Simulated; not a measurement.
Entries from a set of simulations; values are calculated unless marked as measured.

```
! title: YAs (model cell, started as wurtzite): from the cell to its phonons
! method: DFT PBEsol, scalar-relativistic, plane waves, PAW; PAW set soft_1
! program: unnamed code
! settings of one run: cutoff 420 eV, 12×12×8 k-mesh, 2×2×2 q-mesh, Methfessel-Paxton occupations, smearing width 0.2 eV, PAW set soft 1
! cost: 5 runs, 14 min in all on 4 threads of Arm Neoverse V1, shared host (the runs of this entry)
! notes: The structure was built from a prototype and need not be the compound’s stable phase. The program’s warnings: phonon interpolation lacks quadrupole term. The relaxed cell left the space group of the starting entry, even within 0.1 Å, so it may not be the phase that the entry, or a measurement on it, describes. With no gap, or one that is small against the smearing, the frequencies hang on the k mesh and the smearing, most of all near Kohn anomalies. The PAW files were made for PBE and serve the other functionals too. The starting cell was built on a prototype and not taken from a measurement, so the phase need not exist. [rest of the remark cut]
! space group after relaxation (within 0.01 Å): P6_3/mmc
! volume per atom: 29.2 Å³
! electronic character: no gap on this mesh
! highest optical mode at the zone centre (no LO-TO term): 208 cm⁻¹
! lowest optical zone-centre mode: 97.7 cm⁻¹
! lowest mode on the q mesh (acoustic modes at Γ apart): 18.5 cm⁻¹
! highest frequency on the path or at a solved wavevector: 214 cm⁻¹
! zero-point energy per atom: 27.8 meV
! heat capacity at 300 K: 23.8 J/(mol atoms K)
! vibrational entropy at 300 K: 36.2 J/(mol atoms K)
! Debye temperature (second moment): 295 K
! imaginary modes on the 2×2×2 q mesh: none
CELL_PARAMETERS angstrom
4.87294 0.00000 0.00000
-2.43647 4.22009 0.00000
0.00000 0.00000 5.68527
ATOMIC_POSITIONS crystal
Y 0.33333 0.66667 0.93750
Y 0.66667 0.33333 0.43750
As 0.33333 0.66667 0.43750
As 0.66667 0.33333 0.93750
```

[Logs are printed without paths, hosts, clocks, repeated set-up lines and the standing remarks that a program may print on its own settings, such as how far it seeks lower states.]

[Hosts, paths, dates, database ids (printed as entryN), source tags and the programs' standing remarks are cut or masked in the printed files.]
